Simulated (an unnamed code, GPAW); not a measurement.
# A 8-layer slab of Sr(110): simulated STM images

Aim: Tersoff-Hamann images of a 8-layer slab of Sr(110) at several biases.

Calculated with GPAW 26.7.0 and the unnamed code; unnamed-code plane waves; slab in vacuum with a dipole correction, relaxation, in the first sound run; inputs show where later runs differ.

## Step 1: Starting point

The cell holds 8 atoms: 8 Sr. Its edges and angles: a = 6.080 Å, b = 4.299 Å, c = 33.047 Å, α = 90.0°, β = 90.0°, γ = 90.0°. Vacuum lies along c.

## Step 2: Relaxation

The atoms are relaxed first, since the surface dipole, and with it the work function, follows the positions of the outer layers. The lowest 4 atoms are held at bulk positions and keep their forces.

input.yaml reads:

```yaml
crystal:
  lattice:
    - [6.08, 0.0, 0.0]
    - [0.0, 4.2992092296, 0.0]
    - [0.0, 0.0, 33.0472323036]
  atoms:
    - { symbol: Sr, position: [0.5, 0.5, 0.272337481] }
    - { symbol: Sr, position: [0.0, 0.0, 0.337383915] }
    - { symbol: Sr, position: [0.5, 0.5, 0.402430349] }
    - { symbol: Sr, position: [0.0, 0.0, 0.467476783] }
    - { symbol: Sr, position: [0.5, 0.5, 0.532523217] }
    - { symbol: Sr, position: [0.0, 0.0, 0.597569651] }
    - { symbol: Sr, position: [0.5, 0.5, 0.662616085] }
    - { symbol: Sr, position: [0.0, 0.0, 0.727662519] }
kpoints:
  mp_grid: { grid: [5, 7, 1] }
hamiltonian:
  xc: pbe
scf:
  occupations: { method: fermi_dirac, width: 0.1 }
efield:
  axis: 3
  dipole_correction: true
  ramp_width: 0.05
relax:
  f_tol: 0.02
  max_steps: 60
  constraints: [{ sites: [0, 1, 2, 3] }]
output:
  write_potential: true
  write_density: true
  volumetric_format: npy
```

Launch:

```bash
> dft run input.yaml --threads 4 --pin off --max-ram 8192MiB --backend cpu --events-out ev --progress --plain --runs-dir out
```

Numbers of over 12 decimals in the logs are rounded to 6 here.

The program printed:

```text
Engine: dft, aarch64-unknown-linux-gnu
Pseudopotentials: kind: paw
Pseudopotential: Sr, paw, valence charge 10, recommended cutoff 420 eV (normal), Sr.paw
Functional definition: PBE
  parameter kappa = 0.804
  parameter beta = 0.066725
  exchange = pbe_x(kappa = kappa, mu = beta*pi^2/3)
  correlation = pbe_c(beta = beta)
Crystal: 8 atoms, lattice volume = 863.828 Å³
Basis set: ecut = 420 eV, 16949 PW (Γ), exchange–correlation on 90×60×450 points (8 copies of the dense FFT grid, shifted against one another)
Bands: 48, of which v1, the nominal top of the filled ones, is band 40 counted from 1 (39 counted from 0)
Symmetry: 4 space group operations
k-points: 12 of 35
Non-local potential: Sr, projectors of the file, l = 0: 3, l = 1: 2, l = 2: 2
PAW form: soft (Blöchl's): semilocal exchange-correlation on the pseudo side does not see the compensation charge
PAW one-centre angular grid: Sr, 110 points (default); XC on 64 Gauss nodes
Initial density: superposition of atomic densities (neutral atoms: chi_scale 0, normalization atom), corrected by the library's trained network
Initial wavefunctions: pseudopotential atomic-orbital guess
Functional: x = pbe(κ = 0.804, μ = 0.219515), c = pbe(β = 0.066725)
SCF iter   1: F=—  HF=-28352.768364 eV  |F-HF|=—  |Δ(HF+E_count)|=         —  Δρ=2.63e-3  dr2=4.72e0  ethr=1.77e-3  p=0.000 e·Å  D=1.04e-14 V/Å  ΔV_dip=-0.00 eV  dr2_dipole=3.06e-9  V_vac-E_F(+/−)=2.21/2.21 eV  ⟨swp⟩=16.8  Hψ=8679  notcnv=0
efield: sawtooth ramp at fractional position 0.9750 (placed from the atoms, in the widest stretch of the axis that holds none; the zero of the levels goes with the place), width 0.0500; the density the first Hamiltonian is built on has a dipole p = 0.000 e·Å; the dipole correction subtracts the counter field D = 1.04e-14 V/Å, which shifts the + side's vacuum level by -0.00 eV against the − side's; the planar-averaged density in the ramp window peaks in size at 5.2e-7 e/Å³
automatic band count: the SCF goes on with 56 bands, as 48 were too few: the levels above may hold too much charge
preconditioner: auto → LDOS  [metal: Δε(μ)=0.025 eV  Ē_g=2.102 eV  σ=0.100 eV  W_gap=0.06  n_scr=90 (ndim 8)  ℏωp=5.1 eV  f_vac=0.415  D(μ)=10.80/eV (n_scr^D=42)  β→1.0]
SCF iter   2: F=—  HF=-28352.631555 eV  |F-HF|=—  |Δ(HF+E_count)|=   1.37e-1  Δρ=7.64e-4  dr2=2.05e-2  ethr=1.77e-3  p=-0.000 e·Å  D=-1.96e-5 V/Å  ΔV_dip=0.00 eV  dr2_dipole=1.22e-6  V_vac-E_F(+/−)=2.51/2.51 eV  ⟨swp⟩=2.2  Hψ=832  notcnv=0
SCF iter   3: F=—  HF=-28352.633298 eV  |F-HF|=—  |Δ(HF+E_count)|=   1.74e-3  Δρ=3.75e-4  dr2=8.43e-3  ethr=2.56e-5  p=-0.000 e·Å  D=-7.22e-6 V/Å  ΔV_dip=0.00 eV  dr2_dipole=6.37e-7  V_vac-E_F(+/−)=2.55/2.55 eV  ⟨swp⟩=2.4  Hψ=1173  notcnv=0
SCF iter   4: F=—  HF=-28352.632819 eV  |F-HF|=—  |Δ(HF+E_count)|=   4.80e-4  Δρ=1.00e-4  dr2=1.14e-3  ethr=1.05e-5  p=-0.000 e·Å  D=-2.34e-6 V/Å  ΔV_dip=0.00 eV  dr2_dipole=1.47e-7  V_vac-E_F(+/−)=2.57/2.57 eV  ⟨swp⟩=1.2  Hψ=770  notcnv=0
SCF iter   5: F=—  HF=-28352.632898 eV  |F-HF|=—  |Δ(HF+E_count)|=   7.95e-5  Δρ=3.41e-5  dr2=8.07e-5  ethr=1.43e-6  p=0.000 e·Å  D=1.38e-7 V/Å  ΔV_dip=-0.00 eV  dr2_dipole=3.24e-10  V_vac-E_F(+/−)=2.59/2.59 eV  ⟨swp⟩=1.8  Hψ=716  notcnv=0
SCF iter   6: F=-28352.632918 eV  HF=-28352.632920 eV  |F-HF|=1.68e-6  |Δ(HF+E_count)|=   2.15e-5  Δρ=1.69e-5  dr2=4.85e-6  ethr=1.25e-8  p=-0.000 e·Å  D=-8.91e-7 V/Å  ΔV_dip=0.00 eV  dr2_dipole=9.70e-10  V_vac-E_F(+/−)=2.59/2.59 eV  ⟨swp⟩=15.1  Hψ=7530  notcnv=0
SCF 1 converged in 6 iterations: F = -28352.632918 eV  dr2 = 4.85e-6
  greatest PAW one-centre occupation: 0.988 electrons in one spin orbital (limit 2), on the Sr atom at site 0 (counted from 0), in its partial waves of l = 0
relax step   1: F+E_penalty+E_count = -28352.63291798 eV  Δ(F+E_penalty+E_count) = +0.000e0 eV  max|allowed force component| = 6.904e-2 eV/Å  Δτ_max = 0.0000 Å  (6 SCF iters, dr2 threshold 1.00e-5 eV, accepted)
Bands: 56, of which v1, the nominal top of the filled ones, is band 40 counted from 1 (39 counted from 0)
Initial density: handed on by an earlier stage of this run
Initial wavefunctions: those handed on with the density
iter 1 solved again at ethr=2.17e-5 eV; its pass at ethr=3.10e-3 eV (dr2=1.73e-2 eV) is discarded
SCF iter   1: F=—  HF=-28352.636760 eV  |F-HF|=—  |Δ(HF+E_count)|=         —  Δρ=2.93e-4  dr2=1.06e-2  ethr=2.17e-5  p=-0.000 e·Å  D=-8.93e-7 V/Å  ΔV_dip=0.00 eV  dr2_dipole=1.27e-4  V_vac-E_F(+/−)=2.60/2.60 eV  ⟨swp⟩=2.7  Hψ=2077  notcnv=0
efield: sawtooth ramp at fractional position 0.9750 (handed on by an earlier solve), width 0.0500; the density the first Hamiltonian is built on has a dipole p = -0.000 e·Å; the dipole correction subtracts the counter field D = -8.93e-7 V/Å, which shifts the + side's vacuum level by +0.00 eV against the − side's; the planar-averaged density in the ramp window peaks in size at 7.2e-7 e/Å³
preconditioner: auto → LDOS  [metal: Δε(μ)=0.031 eV  Ē_g=2.158 eV  σ=0.100 eV  W_gap=0.08  n_scr=90 (ndim 8)  ℏωp=5.1 eV  f_vac=0.414  D(μ)=10.78/eV (n_scr^D=42)  β→1.0]
SCF iter   2: F=—  HF=-28352.636281 eV  |F-HF|=—  |Δ(HF+E_count)|=   4.79e-4  Δρ=7.83e-5  dr2=4.08e-4  ethr=1.32e-5  p=0.002 e·Å  D=4.96e-4 V/Å  ΔV_dip=-0.02 eV  dr2_dipole=2.41e-4  V_vac-E_F(+/−)=2.58/2.59 eV  ⟨swp⟩=1.3  Hψ=678  notcnv=0
SCF iter   3: F=—  HF=-28352.636309 eV  |F-HF|=—  |Δ(HF+E_count)|=   2.79e-5  Δρ=3.41e-5  dr2=4.49e-5  ethr=5.09e-7  p=0.001 e·Å  D=1.58e-4 V/Å  ΔV_dip=-0.01 eV  dr2_dipole=5.68e-6  V_vac-E_F(+/−)=2.59/2.59 eV  ⟨swp⟩=2.0  Hψ=1098  notcnv=0
SCF iter   4: F=—  HF=-28352.635949 eV  |F-HF|=—  |Δ(HF+E_count)|=   3.60e-4  Δρ=2.23e-5  dr2=1.04e-5  ethr=5.61e-8  p=0.000 e·Å  D=5.71e-5 V/Å  ΔV_dip=-0.00 eV  dr2_dipole=5.60e-7  V_vac-E_F(+/−)=2.59/2.59 eV  ⟨swp⟩=2.0  Hψ=1118  notcnv=0
SCF iter   5: F=—  HF=-28352.635947 eV  |F-HF|=—  |Δ(HF+E_count)|=   1.38e-6  Δρ=4.87e-6  dr2=1.15e-6  ethr=1.30e-8  p=0.000 e·Å  D=1.83e-5 V/Å  ΔV_dip=-0.00 eV  dr2_dipole=3.35e-7  V_vac-E_F(+/−)=2.59/2.59 eV  ⟨swp⟩=2.1  Hψ=919  notcnv=0
SCF iter   6: F=-28352.635947 eV  HF=-28352.635947 eV  |F-HF|=2.57e-8  |Δ(HF+E_count)|=   1.43e-7  Δρ=2.02e-6  dr2=7.15e-8  ethr=1.25e-10  p=-0.000 e·Å  D=-3.27e-6 V/Å  ΔV_dip=0.00 eV  dr2_dipole=1.99e-10  V_vac-E_F(+/−)=2.59/2.59 eV  ⟨swp⟩=11.4  Hψ=5986  notcnv=0
SCF 2 converged in 6 iterations: F = -28352.635947 eV  dr2 = 7.15e-8
  greatest PAW one-centre occupation: 0.988 electrons in one spin orbital (limit 2), on the Sr atom at site 7 (counted from 0), in its partial waves of l = 0
relax step   2: F+E_penalty+E_count = -28352.63594734 eV  Δ(F+E_penalty+E_count) = -3.029e-3 eV  max|allowed force component| = 4.819e-2 eV/Å  Δτ_max = 0.0496 Å  (6 SCF iters, accepted)
SCF iter   1: F=—  HF=-28352.639012 eV  |F-HF|=—  |Δ(HF+E_count)|=         —  Δρ=5.43e-4  dr2=3.41e-2  ethr=4.58e-4  p=-0.000 e·Å  D=-3.27e-6 V/Å  ΔV_dip=0.00 eV  dr2_dipole=3.94e-7  V_vac-E_F(+/−)=2.60/2.60 eV  ⟨swp⟩=6.8  Hψ=1796  notcnv=0
efield: sawtooth ramp at fractional position 0.9750 (handed on by an earlier solve), width 0.0500; the density the first Hamiltonian is built on has a dipole p = -0.000 e·Å; the dipole correction subtracts the counter field D = -3.27e-6 V/Å, which shifts the + side's vacuum level by +0.00 eV against the − side's; the planar-averaged density in the ramp window peaks in size at 7.2e-7 e/Å³
preconditioner: auto → LDOS  [metal: Δε(μ)=0.029 eV  Ē_g=2.163 eV  σ=0.100 eV  W_gap=0.07  n_scr=90 (ndim 8)  ℏωp=5.1 eV  f_vac=0.418  D(μ)=10.76/eV (n_scr^D=42)  β→1.0]
SCF iter   2: F=—  HF=-28352.638302 eV  |F-HF|=—  |Δ(HF+E_count)|=   7.10e-4  Δρ=1.43e-4  dr2=1.91e-3  ethr=4.26e-5  p=0.004 e·Å  D=8.77e-4 V/Å  ΔV_dip=-0.03 eV  dr2_dipole=1.26e-3  V_vac-E_F(+/−)=2.57/2.60 eV  ⟨swp⟩=1.8  Hψ=791  notcnv=0
SCF iter   3: F=—  HF=-28352.638478 eV  |F-HF|=—  |Δ(HF+E_count)|=   1.76e-4  Δρ=6.69e-5  dr2=1.68e-4  ethr=2.39e-6  p=0.001 e·Å  D=2.55e-4 V/Å  ΔV_dip=-0.01 eV  dr2_dipole=1.37e-5  V_vac-E_F(+/−)=2.59/2.60 eV  ⟨swp⟩=2.0  Hψ=1042  notcnv=0
SCF iter   4: F=—  HF=-28352.638500 eV  |F-HF|=—  |Δ(HF+E_count)|=   2.22e-5  Δρ=4.61e-5  dr2=3.86e-5  ethr=2.10e-7  p=0.000 e·Å  D=7.01e-5 V/Å  ΔV_dip=-0.00 eV  dr2_dipole=1.69e-6  V_vac-E_F(+/−)=2.59/2.60 eV  ⟨swp⟩=2.2  Hψ=1119  notcnv=0
SCF iter   5: F=—  HF=-28352.638116 eV  |F-HF|=—  |Δ(HF+E_count)|=   3.84e-4  Δρ=1.06e-5  dr2=4.57e-6  ethr=4.82e-8  p=-0.000 e·Å  D=-1.84e-6 V/Å  ΔV_dip=0.00 eV  dr2_dipole=8.21e-7  V_vac-E_F(+/−)=2.60/2.60 eV  ⟨swp⟩=2.2  Hψ=1041  notcnv=0
SCF iter   6: F=—  HF=-28352.638117 eV  |F-HF|=—  |Δ(HF+E_count)|=   4.84e-7  Δρ=4.24e-6  dr2=4.95e-7  ethr=5.72e-9  p=-0.000 e·Å  D=-4.80e-5 V/Å  ΔV_dip=0.00 eV  dr2_dipole=1.22e-9  V_vac-E_F(+/−)=2.60/2.60 eV  ⟨swp⟩=2.1  Hψ=849  notcnv=0
SCF iter   7: F=-28352.638117 eV  HF=-28352.638117 eV  |F-HF|=7.27e-9  |Δ(HF+E_count)|=   7.12e-8  Δρ=8.08e-7  dr2=2.01e-8  ethr=1.25e-10  p=-0.000 e·Å  D=-6.76e-5 V/Å  ΔV_dip=0.00 eV  dr2_dipole=2.77e-9  V_vac-E_F(+/−)=2.60/2.60 eV  ⟨swp⟩=12.2  Hψ=5493  notcnv=0
SCF 3 converged in 7 iterations: F = -28352.638117 eV  dr2 = 2.01e-8
relax step   3: F+E_penalty+E_count = -28352.63811697 eV  Δ(F+E_penalty+E_count) = -2.170e-3 eV  max|allowed force component| = 5.480e-3 eV/Å  Δτ_max = 0.0981 Å  (7 SCF iters, accepted)
NSCF: frozen V_eff on 12 k-points
the band table was solved once a step of the walk had ended and its energy, with any forces and stress, was formed, with the checks that follow a solve (3748 applications of the Hamiltonian). They found nothing against the state; the energy, forces and stress were not computed again (output.eigenvalues in the input reference)
WARN: The output density's exchange-correlation potential varies sharply where the density is thin. Do not read a vacuum level from v_tot or v_xc, or from such a field of the output density. On a cell that repeats whose density bears no net charge and no dipole along the vacuum's axis use v_es (v_loc + v_h of the components); under efield.dipole_correction with no amplitude use v_es + v_field, which holds any externa [...]
SCF converged after 7 iterations
Free energy (F): -28352.638117 eV
Harris-Foulkes:  -28352.638117 eV  (|F-HF|=7.27e-9)
Internal energy: -28352.278447 eV  (E = F + TS)
E sigma→0 (E₀):  -28352.458282 eV
Entropy (-TS):   -0.359670 eV (-44.959 meV/atom)
Fermi energy:    1.377401 eV
Dipole field:    D = -0.000034 V/Å  (p = -0.000160 e·Å, saw-weighted, corrected)
Work function:   Φ+ = 2.5968 eV   Φ− = 2.5957 eV
Levels:          The Fermi level and band energies are counted from a zero that moves with the ramp; work functions are not
--- Per-component energies (eV) ---
  E_band       = -1395.596503
  E_kinetic    = 1927.232425
  E_local      = -35093.140172  (includes V_loc(G=0)·N_el)
  E_nonlocal   = 1623.390236
  E_hartree    = 15871.523406
  E_xc         = -1367.113143
  E_vxc        = -1270.349829  (∫ρ·V_xc dr)
  E_paw        = -21557.767275  (= ΣΔE_a)
  E_vpaw       = -325.765065  (= ΣTr[D̂ρ^β])
  E_aug_tail   = -0.000009  (compensation charges beyond the density's cutoff)
  E_efield     = 0.000000  (sawtooth field / dipole correction)
  E_vefield    = -0.000098  (∫n·V_field dr)
  E_ewald      = 10243.596086
  E_smearing   = -0.359670  (= −TS)
  E_closure    = 0.000000  (closes the sum)
  Σ components = -28352.638117   (vs F -28352.638117, Δ=0.00e0)
--- Forces (eV/Å), atoms counted from 1 ---
  atom   1  Sr     0.00000000     0.00000000     0.06899306
  atom   2  Sr     0.00000000     0.00000000     0.02037394
  atom   3  Sr     0.00000000     0.00000000    -0.07015112
  atom   4  Sr     0.00000000     0.00000000    -0.01960230
  atom   5  Sr     0.00000000     0.00000000    -0.00008175
  atom   6  Sr     0.00000000     0.00000000    -0.00542837
  atom   7  Sr     0.00000000     0.00000000     0.00041670
  atom   8  Sr     0.00000000     0.00000000     0.00547961
  max |Σ_I F_I| component: 2.34e-7 eV/Å
--- Band table (eV; the first three rows and the last of 12) ---
  k-point 0: bands = [... 36 lower, 0.2664, 0.8690, 1.0086, 1.1884, 1.5290, 1.6098, 1.7692, 2.1451, ... 12 higher]
  k-point 1: bands = [... 36 lower, 0.4301, 1.0507, 1.1412, 1.3219, 1.6605, 1.6972, 1.8309, 2.0636, ... 12 higher]
  k-point 2: bands = [... 36 lower, 0.7891, 1.2870, 1.4087, 1.4540, 1.6812, 1.8627, 1.8996, 1.9242, ... 12 higher]
  k-point 11: bands = [... 36 lower, 0.8917, 1.2436, 1.3537, 1.4094, 1.4288, 1.5197, 1.5560, 1.6954, ... 12 higher]
--- Relaxed structure (3 steps of the walk, 3 accepted, 0 SCFs on fresh bases) ---
  F+E_penalty+E_count = -28352.63811697 eV   max|allowed force component| = 5.480e-3 eV/Å
  atoms:
    - { symbol: Sr, position: [0.500000, 0.500000, 0.272337481] }
    - { symbol: Sr, position: [0.0, 0.0, 0.337384] }
    - { symbol: Sr, position: [0.500000, 0.500000, 0.402430] }
    - { symbol: Sr, position: [0.0, 0.0, 0.467477] }
    - { symbol: Sr, position: [0.500000, 0.500000, 0.531589] }
    - { symbol: Sr, position: [0.0, 0.0, 0.596858] }
    - { symbol: Sr, position: [0.500000, 0.500000, 0.659897] }
    - { symbol: Sr, position: [0.0, 0.0, 0.723193] }
```

The job ended after 40 s (4 threads of Arm Neoverse V2, shared host; peak memory 1.4 GiB; 2.5 min of CPU time).

The steps of the relaxation:

```csv
step,energy less that of the first step (eV),largest force component (eV/Å)
1,0.0000,0.0690
2,-0.0030,0.0482
3,-0.0052,0.0055
```

The run keeps the 4 symmetry operations that it works with, so distortions that break them were not tested.

The atoms that moved most (Å):

```
atom     dx     dy      dz  length
 Sr8  0.000  0.000  -0.148   0.148
 Sr7  0.000  0.000  -0.090   0.090
 Sr5  0.000  0.000  -0.031   0.031
 Sr6  0.000  0.000  -0.024   0.024
```

The relaxed structure:

```cif
data_structure
_symmetry_space_group_name_H-M 'P 1'
_symmetry_Int_Tables_number 1
_cell_length_a 6.0800
_cell_length_b 4.2992
_cell_length_c 33.0472
_cell_angle_alpha 90.000
_cell_angle_beta 90.000
_cell_angle_gamma 90.000
_cell_volume 863.83
loop_
_atom_site_label
_atom_site_type_symbol
_atom_site_fract_x
_atom_site_fract_y
_atom_site_fract_z
_atom_site_occupancy
Sr1 Sr 0.50000 0.50000 0.27234 1
Sr2 Sr 0.00000 0.00000 0.33738 1
Sr3 Sr 0.50000 0.50000 0.40243 1
Sr4 Sr 0.00000 0.00000 0.46748 1
Sr5 Sr 0.50000 0.50000 0.53159 1
Sr6 Sr 0.00000 0.00000 0.59686 1
Sr7 Sr 0.50000 0.50000 0.65990 1
Sr8 Sr 0.00000 0.00000 0.72319 1
```

This step gave:

| Property | Result |
| --- | --- |
| free energy | -28352.6381 eV |
| smearing term TS | 0.3597 eV |
| symmetry operations | 4 |
| upper work function | 2.597 eV |
| lower work function | 2.596 eV |
| dipole along the normal | -1.60e-4 e·Å |
| dipole field | -3.35e-5 V/Å |
| vacuum level above | 3.974 eV |
| vacuum level below | 3.973 eV |

The electrostatic potential energy of an electron (with the applied field's), less the Fermi level, planar mean oscillates, so the rows of the table below give means over windows of 2.06 Å about each position, cut where the curve ends. Its maxima inside the range that stand out by 2 % of the span (Å: eV): 10.1: -0.965, 12.2: -0.830, 14.4: -0.840, 16.5: -0.982, 18.7: -0.801, 20.7: -1.06, 22.8: -1.17. Its minima: 9.0: -8.13, 11.2: -7.86, 13.4: -7.85, 15.4: -7.93, 17.6: -7.87, 19.7: -7.92, 21.7: -7.80, 23.9: -8.15.

Table of electrostatic potential energy of an electron (with the applied field's), less the Fermi level, planar mean by z; means over each step:

z (Å), electrostatic potential energy of an electron (with the applied field's), less the Fermi level, planar mean (eV) and a bar from the least value:
```
     1.03       2.60 ##############################
     3.09       2.59 ##############################
     5.15       2.56 ##############################
     7.21       1.55 #########################
     9.27      -4.16 
    11.33      -4.02 #
    13.39      -4.06 #
    15.45      -4.09 #
    17.51      -4.08 #
    19.57      -4.08 #
    21.63      -4.11 
    23.69      -4.21 
    25.75       1.65 ##########################
    27.81       2.57 ##############################
    29.87       2.60 ##############################
    31.93       2.60 ##############################
```

The valence density, planar mean oscillates, so the rows of the table below give means over windows of 2.2 Å about each position, cut where the curve ends. Its maxima inside the range that stand out by 2 % of the span (Å: e/Å³): 9.0: 0.258, 11.2: 0.267, 13.4: 0.265, 15.4: 0.266, 17.6: 0.265, 19.7: 0.266, 21.9: 0.268, 23.9: 0.259. Its minima: 10.1: 0.0778, 12.2: 0.0757, 14.4: 0.0758, 16.5: 0.0801, 18.7: 0.0751, 20.7: 0.0841, 22.9: 0.0835.

Valence density, planar mean against z; means over each step:

```
z (Å)  valence density, planar mean (e/Å³)
 3.30                               2.3e-5
 5.50                              0.00105
 7.70                               0.0636
 9.90                                0.178
12.10                                0.180
14.30                                0.180
16.50                                0.183
18.70                                0.179
20.90                                0.188
23.10                                0.184
25.30                               0.0528
27.50                               9.0e-4
29.70                               1.9e-5
```

The relaxation lowered the energy of the cell by 0.00520 eV.

(Part 1 of 4 ends here.)

[Logs are printed without paths, hosts, clocks, repeated set-up lines and the standing remarks that a program may print on its own settings, such as how far it seeks lower states.]

[Hosts, paths, dates, database ids (printed as entryN), source tags and the programs' standing remarks are cut or masked in the printed files.]
